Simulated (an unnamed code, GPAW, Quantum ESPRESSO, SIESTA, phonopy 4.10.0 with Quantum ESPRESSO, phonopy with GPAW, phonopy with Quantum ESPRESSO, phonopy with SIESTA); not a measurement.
# CsSbTe3 (Pm-3m): frozen phonons in the unit cell

Aim: the zone-centre modes of CsSbTe3 (Pm-3m) from the forces on displaced atoms, in more than one program.

Main program and level: Quantum ESPRESSO 7.5; DFT PBE, plane waves, GBRV ultrasoft pseudopotentials (first level).

The structure was built from a prototype and need not be the compound's stable phase.

## 1. Set-up

Symmetry: Pm-3m, No. 221, cubic system. The conventional cell has a = 5.762 Å, b = 5.762 Å, c = 5.762 Å, α = 90.00°, β = 90.00°, γ = 90.00°. Cs has 12 Te at 4.07 Å nearest. Nearest to Sb lie 6 Te at 2.88 Å. Te has 2 Sb at 2.88 Å and 4 Cs at 4.07 Å nearest. Farther neighbours and most contacts between anions are not listed.

## 2. A first look

A cheap run with smearing and empty bands tells whether the crystal has a gap, which sets the smearing width and the k meshes later on.

This step: DFT PBE, scalar-relativistic, plane waves, PAW; PAW set soft_1 (unnamed code).

input.yaml reads:

```yaml
crystal:
  lattice:
    - [5.7618, 0.0, 0.0]
    - [0.0, 5.7618, 0.0]
    - [0.0, 0.0, 5.7618]
  atoms:
    - { symbol: Cs, position: [0.0, 0.0, 0.0] }
    - { symbol: Sb, position: [0.5, 0.5, 0.5] }
    - { symbol: Te, position: [0.5, 0.5, 0.0] }
    - { symbol: Te, position: [0.5, 0.0, 0.5] }
    - { symbol: Te, position: [0.0, 0.5, 0.5] }
kpoints:
  mp_grid: { grid: [4, 4, 4] }
hamiltonian:
  xc: pbe
  pseudopotentials: { kind: paw, paw: { folder: soft_1 } }
scf:
  occupations: { method: gaussian, width: 0.1 }
output:
  forces: true
  stress: true
  eigenvalues: true
```

The run is started by

```bash
> dft run input.yaml --threads 4 --pin off --max-ram 9216MiB --backend cpu --events-out ev --progress --plain --runs-dir out
```

Numbers of over 12 decimals in the logs are rounded to 6 here.

What it wrote:

```text
Engine: dft, aarch64-unknown-linux-gnu
Pseudopotentials: kind: paw
Pseudopotential: Cs, paw, valence charge 9, recommended cutoff 420 eV (normal), soft_1/Cs.paw
Pseudopotential: Sb, paw, valence charge 15, recommended cutoff 420 eV (normal), soft_1/Sb.paw
Pseudopotential: Te, paw, valence charge 16, recommended cutoff 420 eV (normal), soft_1/Te.paw
Functional definition: PBE
  parameter kappa = 0.804
  parameter beta = 0.066725
  exchange = pbe_x(kappa = kappa, mu = beta*pi^2/3)
  correlation = pbe_c(beta = beta)
Crystal: 5 atoms, lattice volume = 191.282 Å³
Basis set: ecut = 420 eV, 3743 PW (Γ), exchange–correlation on 80×80×80 points (8 copies of the dense FFT grid, shifted against one another)
Bands: 44, of which v1, the nominal top of the filled ones, is band 36 counted from 1 (35 counted from 0)
Symmetry: 48 space group operations
Space group: Pm-3m (ITA 221), of the structure as read, at distance tolerance 5.8e-5 Å
[...]
--- Forces (eV/Å), atoms counted from 1 ---
  atom   1  Cs    -0.00000000     0.00000000    -0.00000000
  atom   2  Sb     0.00000000    -0.00000000     0.00000000
  atom   3  Te     0.00000000     0.00000000     0.00000000
  atom   4  Te     0.00000000    -0.00000000     0.00000000
  atom   5  Te     0.00000000     0.00000000     0.00000000
  max |Σ_I F_I| component: 4.80e-29 eV/Å
--- Stress (GPa, compression-positive) ---
        2.504287       0.000000      -0.000000
        0.000000       2.504287       0.000000
        0.000000       0.000000       2.504287
  P = ⅓ Tr σ = 2.5043 GPa (25.043 kbar)
--- Band table (eV; the first three rows and the last of 10) ---
  k-point 0: bands = [... 32 lower, 6.1909, 6.1909, 6.4799, 6.4799, 6.4799, 10.5670, 10.5670, 10.5670, ... 4 higher]
  k-point 1: bands = [... 32 lower, 5.9243, 5.9440, 6.1747, 6.3014, 6.3014, 10.5125, 10.8018, 11.1374, ... 4 higher]
  k-point 2: bands = [... 32 lower, 5.6610, 5.7357, 6.1778, 6.1778, 6.7551, 7.7122, 11.3127, 11.8023, ... 4 higher]
  k-point 9: bands = [... 32 lower, 5.9117, 6.9298, 6.9298, 6.9298, 7.3821, 7.3821, 7.3821, 8.3915, ... 4 higher]
[key lines of the parts left out:]
SCF converged after 9 iterations
Free energy (F): -33096.279679 eV
Fermi energy:    6.758358 eV
```

Run time: 1.8 s. Hardware: 4 threads of Arm Neoverse V1, shared host; peak memory 0.54 GiB.

Worked out from the results:

```
pressure          : 2.504 GPa
volume per atom   : 38.26 Å³
gap on the k-mesh : 0 eV
```

No gap opens on this mesh, so smearing is kept; the start stands at 2.5 GPa.

## 3. Relaxing the cell, Quantum ESPRESSO PBE

A level has its own equilibrium cell, which is sought here; levels that aren't relaxed below take the first one's cell. Plane waves with GBRV ultrasoft potentials: the basis doesn't move with the atoms and converges with the cutoff.

This step: DFT PBE, plane waves, GBRV ultrasoft pseudopotentials (Quantum ESPRESSO 7.5).

relax.py reads:

```python
import os
import numpy as np
from ase.io import read, write
from ase.calculators.espresso import Espresso, EspressoProfile
from ase.constraints import FixSymmetry
from ase.optimize import BFGS
from ase.filters import FrechetCellFilter

def calculator(label):
    return Espresso(profile=EspressoProfile(command='mpirun -n 4 pw.x -nk 4', pseudo_dir=os.path.abspath('pseudo')), directory=label,
                    pseudopotentials={'Cs': 'Cs.upf', 'Sb': 'Sb.upf', 'Te': 'Te.upf'}, kpts=(6, 6, 6),
                    input_data=dict(ecutwfc=54.0, ecutrho=324.0, occupations='smearing', smearing='fd', degauss=0.00735, conv_thr=1e-10,
                                    mixing_beta=0.7, electron_maxstep=200, tprnfor=True, tstress=True, disk_io='none'))

atoms = read('POSCAR')
atoms.set_constraint(FixSymmetry(atoms, symprec=1e-3))
atoms.calc = calculator('relax')
opt = BFGS(FrechetCellFilter(atoms), trajectory='relax.traj')
if not opt.run(fmax=0.002, steps=80):
    raise RuntimeError('relaxation not converged')
print('cell', atoms.cell.cellpar().round(4), 'volume per atom', round(atoms.get_volume() / len(atoms), 4))
```

POSCAR reads:

```
Cs Sb Te
 1.0000000000000000
     5.7618000000000000    0.0000000000000000    0.0000000000000000
     0.0000000000000000    5.7618000000000000    0.0000000000000000
     0.0000000000000000    0.0000000000000000    5.7618000000000000
 Cs  Sb  Te 
   1   1   3
Direct
  0.0000000000000000  0.0000000000000000  0.0000000000000000
  0.5000000000000000  0.5000000000000000  0.5000000000000000
  0.5000000000000000  0.5000000000000000  0.0000000000000000
  0.5000000000000000  0.0000000000000000  0.5000000000000000
  0.0000000000000000  0.5000000000000000  0.5000000000000000
```

The run is started by

```bash
> python relax.py
```

What it wrote:

```text
[clock times left out]
Step          Energy          fmax
BFGS:    0    -4456.901973        0.662712
BFGS:    1    -4456.920168        0.616395
BFGS:    2    -4457.045387        0.063398
BFGS:    3    -4457.046958        0.007263
BFGS:    4    -4457.046984        0.000038
cell [ 5.9394  5.9394  5.9394 90.     90.     90.    ] volume per atom 41.9038
```

Hardware: 4 MPI ranks.

Step by step:

| step | energy less that of the first step (eV) | volume (Å³) |
| --- | --- | --- |
| 1 | 0.0000 | 191.28 |
| 2 | -0.0182 | 192.37 |
| 3 | -0.1434 | 207.48 |
| 4 | -0.1450 | 209.28 |
| 5 | -0.1450 | 209.52 |

| conventional cell, symmetrised | before | after | change |
| --- | --- | --- | --- |
| a (Å) | 5.762 | 5.939 | +3.1 % |
| b (Å) | 5.762 | 5.939 | +3.1 % |
| c (Å) | 5.762 | 5.939 | +3.1 % |
| volume (Å³/atom) | 38.26 | 41.90 | +9.5 % |

The relaxed structure:

```
CELL_PARAMETERS angstrom
5.93938 0.00000 0.00000
0.00000 5.93938 0.00000
0.00000 0.00000 5.93938
ATOMIC_POSITIONS crystal
Cs 0.00000 0.00000 0.00000
Sb 0.50000 0.50000 0.50000
Te 0.50000 0.50000 0.00000
Te 0.50000 0.00000 0.50000
Te 0.00000 0.50000 0.50000
```

Numbers from this step:

```yaml
volume_per_atom: 41.90 Å³
```

The cutoff is raised for this step, since the stress converges more slowly than the forces and a low one would shrink the cell.

## 4. Forces on displaced atoms, Quantum ESPRESSO PBE (own cell)

At the zone centre all cells move alike, so single atoms of the unit cell are moved, by 0.02 Å along the few directions that symmetry leaves unlike.

forces.py reads:

```python
import os
import numpy as np
from ase.io import read, write
from ase.calculators.espresso import Espresso, EspressoProfile
from glob import glob

def calculator(label):
    return Espresso(profile=EspressoProfile(command='mpirun -n 4 pw.x -nk 4', pseudo_dir=os.path.abspath('pseudo')), directory=label,
                    pseudopotentials={'Cs': 'Cs.upf', 'Sb': 'Sb.upf', 'Te': 'Te.upf'}, kpts=(6, 6, 6),
                    input_data=dict(ecutwfc=40.0, ecutrho=240.0, occupations='smearing', smearing='fd', degauss=0.00735, conv_thr=1e-10,
                                    mixing_beta=0.7, electron_maxstep=200, tprnfor=True, tstress=False, disk_io='none'))

forces = []
for name in sorted(glob('POSCAR-*')):
    atoms = read(name, format='vasp')
    atoms.calc = calculator(name.replace('POSCAR', 'disp'))
    forces.append(atoms.get_forces())
    print(name, 'energy', round(atoms.get_potential_energy(), 6), 'eV  largest force', round(float(abs(forces[-1]).max()), 5), 'eV/A', flush=True)
np.save('forces.npy', np.array(forces))
```

POSCAR reads:

```
Cs Sb Te
 1.0000000000000000
     5.9393810999999985    0.0000000000000000    0.0000000000000000
     0.0000000000000000    5.9393810999999985    0.0000000000000000
     0.0000000000000000    0.0000000000000000    5.9393810999999985
 Cs  Sb  Te 
   1   1   3
Direct
  0.0000000000000000  0.0000000000000000  0.0000000000000000
  0.5000000000000000  0.5000000000000000  0.5000000000000000
  0.5000000000000000  0.5000000000000000  0.0000000000000000
  0.5000000000000000  0.0000000000000000  0.5000000000000000
  0.0000000000000000  0.5000000000000000  0.5000000000000000
```

displace.py reads:

```python
import phonopy
from phonopy.interface.calculator import read_crystal_structure, write_supercells_with_displacements

cell, info = read_crystal_structure('POSCAR', interface_mode='vasp')
ph = phonopy.Phonopy(cell, supercell_matrix=[1, 1, 1], primitive_matrix='P')
ph.generate_displacements(distance=0.02)
write_supercells_with_displacements('vasp', ph.supercell, ph.supercells_with_displacements)
ph.save('phonopy_disp.yaml')
print(len(ph.supercells_with_displacements), 'displaced supercells of', len(ph.supercell), 'atoms')
```

The run is started by

```bash
> python displace.py
> python forces.py
```

What it wrote:

```text
POSCAR-001 energy -4457.033904 eV  largest force 0.0148 eV/A
POSCAR-002 energy -4457.034555 eV  largest force 0.05049 eV/A
POSCAR-003 energy -4457.03413 eV  largest force 0.01186 eV/A
```

The largest force components lie between 0.012 and 0.050 eV/Å. The forces are taken at 40 Ry, well under the cutoff of the relaxation, so they carry a larger basis error.

## 5. From forces to phonons, Quantum ESPRESSO PBE (own cell)

Forces over shifts give the constants, symmetry fills in the rest, and the drift of the forces is removed so that the acoustic modes vanish at Γ.

phonons.py reads:

```python
import numpy as np
import phonopy

ph = phonopy.load('phonopy_disp.yaml', produce_fc=False, is_nac=False)
f = np.load('forces.npy')
ph.forces = f - f.mean(axis=1, keepdims=True)
ph.produce_force_constants()
ph.symmetrize_force_constants()
ph.run_qpoints([[0, 0, 0]])
print('THz', np.round(ph.qpoints.frequencies[0], 3))
ph.set_irreps([0, 0, 0], degeneracy_tolerance=0.05)
ph.show_irreps()
```

The run is started by

```bash
> python phonons.py
```

What it wrote:

```text
THz [-2.565 -2.565 -2.565 -0.774 -0.774 -0.774 -0.599 -0.599 -0.599 -0.
  0.     0.     1.358  1.358  1.358]

-------------------------------
  Irreducible representations
-------------------------------
q-point: [0. 0. 0.]
Point group: m-3m
Point group at q-point: m-3m

Original rotation matrices:

     1         2         3         4         5         6
 --------  --------  --------  --------  --------  --------
  1  0  0  -1  0  0   0 -1  0   0  1  0  -1  0  0   1  0  0
  0  1  0   0 -1  0   1  0  0  -1  0  0   0 -1  0   0  1  0
  0  0  1   0  0 -1   0  0  1   0  0 -1   0  0  1   0  0 -1

     7         8         9        10        11        12
 --------  --------  --------  --------  --------  --------
  0  1  0   0 -1  0   1  0  0  -1  0  0   0 -1  0   0  1  0
 -1  0  0   1  0  0   0 -1  0   0  1  0  -1  0  0   1  0  0
  0  0  1   0  0 -1   0  0 -1   0  0  1   0  0 -1   0  0  1

    13        14        15        16        17        18
 --------  --------  --------  --------  --------  --------
 -1  0  0   1  0  0   0  1  0   0 -1  0   0  0  1   0  0 -1
  0  1  0   0 -1  0   1  0  0  -1  0  0   1  0  0  -1  0  0
  0  0 -1   0  0  1   0  0 -1   0  0  1   0  1  0   0 -1  0

    19        20        21        22        23        24
 --------  --------  --------  --------  --------  --------
  0  0  1   0  0 -1   0  0  1   0  0 -1   0  0  1   0  0 -1
  0 -1  0   0  1  0  -1  0  0   1  0  0   0  1  0   0 -1  0
  1  0  0  -1  0  0   0 -1  0   0  1  0  -1  0  0   1  0  0

    25        26        27        28        29        30
 --------  --------  --------  --------  --------  --------
  0  0 -1   0  0  1   0  0 -1   0  0  1   0  0 -1   0  0  1
  1  0  0  -1  0  0   0 -1  0   0  1  0  -1  0  0   1  0  0
  0 -1  0   0  1  0  -1  0  0   1  0  0   0  1  0   0 -1  0

    31        32        33        34        35        36
 --------  --------  --------  --------  --------  --------
  0  0 -1   0  0  1   0  1  0   0 -1  0   1  0  0  -1  0  0
[...]
37        38        39        40        41        42
 --------  --------  --------  --------  --------  --------
[...]
43        44        45        46        47        48
 --------  --------  --------  --------  --------  --------
[...]
Transformation matrix:

 1.000  0.000  0.000
 0.000  1.000  0.000
 0.000  0.000  1.000

Rotation matrices after transformation matrix:

     E         i        C4        S4       C4^2       sgh
 --------  --------  --------  --------  --------  --------
[...]
C4        S4       C4^2       sgh       C2        sgd
 --------  --------  --------  --------  --------  --------
[...]
C4^2       sgh       C2        sgd       C3        S6
 --------  --------  --------  --------  --------  --------
[...]
C2        sgd       C3        S6        C4        S4
 --------  --------  --------  --------  --------  --------
[...]
C3        S6        C2        sgd       C3        S6
 --------  --------  --------  --------  --------  --------
[...]
C4        S4        C3        S6        C4        S4
 --------  --------  --------  --------  --------  --------
[...]
0  1  0   0 -1  0   0  0  1   0  0 -1   0  0  1   0  0 -1
  1  0  0  -1  0  0   1  0  0  -1  0  0   0 -1  0   0  1  0

    C3        S6        C2        sgd       C3        S6
 --------  --------  --------  --------  --------  --------
  0 -1  0   0  1  0  -1  0  0   1  0  0   0 -1  0   0  1  0
  0  0  1   0  0 -1   0  0  1   0  0 -1   0  0 -1   0  0  1
 -1  0  0   1  0  0   0  1  0   0 -1  0   1  0  0  -1  0  0

    C2        sgd       C3        S6        C4        S4
 --------  --------  --------  --------  --------  --------
 -1  0  0   1  0  0   0  1  0   0 -1  0   1  0  0  -1  0  0
  0  0 -1   0  0  1   0  0 -1   0  0  1   0  0 -1   0  0  1
  0 -1  0   0  1  0  -1  0  0   1  0  0   0  1  0   0 -1  0

Character table:

  1 (  -2.565): T1u
    ( 3,   0.0) ( 3, 180.0) ( 1,   0.0) ( 1, 180.0) ( 1, 180.0) ( 1,   0.0)
    ( 1,   0.0) ( 1, 180.0) ( 1, 180.0) ( 1,   0.0) ( 1, 180.0) ( 1,   0.0)
    ( 1, 180.0) ( 1,   0.0) ( 1, 180.0) ( 1,   0.0) ( 0,   0.0) ( 0,   0.0)
    ( 1, 180.0) ( 1,   0.0) ( 0,   0.0) ( 0,   0.0) ( 1,   0.0) ( 1, 180.0)
    ( 0,   0.0) ( 0,   0.0) ( 1, 180.0) ( 1,   0.0) ( 0,   0.0) ( 0,   0.0)
    ( 1,   0.0) ( 1, 180.0) ( 0,   0.0) ( 0,   0.0) ( 1,   0.0) ( 1, 180.0)
    ( 0,   0.0) ( 0,   0.0) ( 1, 180.0) ( 1,   0.0) ( 0,   0.0) ( 0,   0.0)
    ( 1, 180.0) ( 1,   0.0) ( 0,   0.0) ( 0,   0.0) ( 1,   0.0) ( 1, 180.0)

  4 (  -0.774): T1u
    ( 3,   0.0) ( 3, 180.0) ( 1,   0.0) ( 1, 180.0) ( 1, 180.0) ( 1,   0.0)
    ( 1,   0.0) ( 1, 180.0) ( 1, 180.0) ( 1,   0.0) ( 1, 180.0) ( 1,   0.0)
    ( 1, 180.0) ( 1,   0.0) ( 1, 180.0) ( 1,   0.0) ( 0,   0.0) ( 0,   0.0)
    ( 1, 180.0) ( 1,   0.0) ( 0,   0.0) ( 0,   0.0) ( 1,   0.0) ( 1, 180.0)
    ( 0,   0.0) ( 0,   0.0) ( 1, 180.0) ( 1,   0.0) ( 0,   0.0) ( 0,   0.0)
    ( 1,   0.0) ( 1, 180.0) ( 0,   0.0) ( 0,   0.0) ( 1,   0.0) ( 1, 180.0)
    ( 0,   0.0) ( 0,   0.0) ( 1, 180.0) ( 1,   0.0) ( 0,   0.0) ( 0,   0.0)
    ( 1, 180.0) ( 1,   0.0) ( 0,   0.0) ( 0,   0.0) ( 1,   0.0) ( 1, 180.0)

  7 (  -0.599): T2u
[...]
10 (  -0.000): T1u
[...]
13 (   1.358): T1u
    ( 3,   0.0) ( 3, 180.0) ( 1,   0.0) ( 1, 180.0) ( 1, 180.0) ( 1,   0.0)
    ( 1,   0.0) ( 1, 180.0) ( 1, 180.0) ( 1,   0.0) ( 1, 180.0) ( 1,   0.0)
    ( 1, 180.0) ( 1,   0.0) ( 1, 180.0) ( 1,   0.0) ( 0,   0.0) ( 0,   0.0)
    ( 1, 180.0) ( 1,   0.0) ( 0,   0.0) ( 0,   0.0) ( 1,   0.0) ( 1, 180.0)
    ( 0,   0.0) ( 0,   0.0) ( 1, 180.0) ( 1,   0.0) ( 0,   0.0) ( 0,   0.0)
    ( 1,   0.0) ( 1, 180.0) ( 0,   0.0) ( 0,   0.0) ( 1,   0.0) ( 1, 180.0)
    ( 0,   0.0) ( 0,   0.0) ( 1, 180.0) ( 1,   0.0) ( 0,   0.0) ( 0,   0.0)
    ( 1, 180.0) ( 1,   0.0) ( 0,   0.0) ( 0,   0.0) ( 1,   0.0) ( 1, 180.0)
```

Worked out from the results:

* highest optical zone-centre mode (no LO-TO term): 45.28 cm⁻¹
* lowest optical zone-centre mode: -85.57 cm⁻¹

No LO-TO term; unit eigenvectors of the mass-weighted matrix. The modes at Γ (shares of kinetic energy by element, %) (negative means imaginary):

| mode | frequency (cm⁻¹) | symmetry | Cs % | Sb % | Te % |
| --- | --- | --- | --- | --- | --- |
| 1 | -85.6 | T1u | 0 | 78 | 22 |
| 2 | -85.6 | T1u | 0 | 78 | 22 |
| 3 | -85.6 | T1u | 0 | 78 | 22 |
| 4 | -25.8 | T1u | 3 | 0 | 96 |
| 5 | -25.8 | T1u | 3 | 0 | 96 |
| 6 | -25.8 | T1u | 3 | 0 | 96 |
| 7 | -20.0 | T2u | 0 | 0 | 100 |
| 8 | -20.0 | T2u | 0 | 0 | 100 |
| 9 | -20.0 | T2u | 0 | 0 | 100 |
| 10 | 0.0 | T1u | 21 | 19 | 60 |
| 11 | 0.0 | T1u | 21 | 19 | 60 |
| 12 | 0.0 | T1u | 21 | 19 | 60 |
| 13 | 45.3 | T1u | 76 | 3 | 21 |
| 14 | 45.3 | T1u | 76 | 3 | 21 |
| 15 | 45.3 | T1u | 76 | 3 | 21 |

Displacements in mode 3 (-85.6 cm⁻¹), the largest set to 1:
```
Cs1  0.00 -0.02 -0.05
Sb2  0.00  0.32  1.00
Te3  0.00 -0.10 -0.31
Te4  0.00 -0.10 -0.29
Te5  0.00 -0.10 -0.29
```

Displacements in mode 5 (-25.8 cm⁻¹), the largest set to 1:
```
Cs1 -0.21  0.00  0.01
Sb2  0.06  0.00  0.00
Te3 -0.42  0.00 -0.07
Te4 -0.42  0.00  0.03
Te5  1.00  0.00  0.03
```

The lowest optical mode at Γ is imaginary, 86i cm⁻¹.

## 6. Forces on displaced atoms, GPAW PBE dzp

Atomic orbitals (dzp) on a grid make a smaller and less complete basis than plane waves.

This step: DFT PBE, scalar-relativistic, numerical atomic orbitals (dzp), GPAW PAW setups (GPAW 26.7.0).

forces.py reads:

```python
import os
import numpy as np
from ase.io import read, write
from gpaw import GPAW, FermiDirac
from glob import glob
from ase.parallel import parprint, world

def calculator(label):
    return GPAW(mode='lcao', basis='dzp', h=0.14, xc='PBE', kpts={'size': (6, 6, 6), 'gamma': True},
                occupations=FermiDirac(0.1), convergence={'density': 1e-7}, maxiter=200, txt=label + '.txt')

forces = []
for name in sorted(glob('POSCAR-*')):
    atoms = read(name, format='vasp')
    atoms.calc = calculator(name.replace('POSCAR', 'disp'))
    forces.append(atoms.get_forces())
    parprint(name, 'energy', round(atoms.get_potential_energy(), 6), 'eV  largest force', round(float(abs(forces[-1]).max()), 5), 'eV/A', flush=True)
if world.rank == 0:
    np.save('forces.npy', np.array(forces))
```

POSCAR is that of step 4.

displace.py is that of step 4.

The run is started by

```bash
> python displace.py
> mpirun -n 4 gpaw python forces.py
```

What it wrote:

```text
POSCAR-001 energy -14.500546 eV  largest force 0.01383 eV/A
POSCAR-002 energy -14.500987 eV  largest force 0.05864 eV/A
POSCAR-003 energy -14.500612 eV  largest force 0.01452 eV/A
```

Worked out from the results:

```yaml
net_force_left_over_by_displaced_cell: 0.02909, 0.00362, 0.00901 eV/Å
```

The largest force components lie between 0.014 and 0.059 eV/Å. The forces don't sum to zero: up to 0.029 eV/Å is left over, a ripple of the grid that the frequencies inherit.

(Continued in part 2 of 2.)

[Host names and launcher messages were left out of these logs when they were recorded.]

[Logs are printed without paths, hosts, clocks, repeated set-up lines and the standing remarks that a program may print on its own settings, such as how far it seeks lower states.]

[Hosts, paths, dates, database ids (printed as entryN), source tags and the programs' standing remarks are cut or masked in the printed files.]
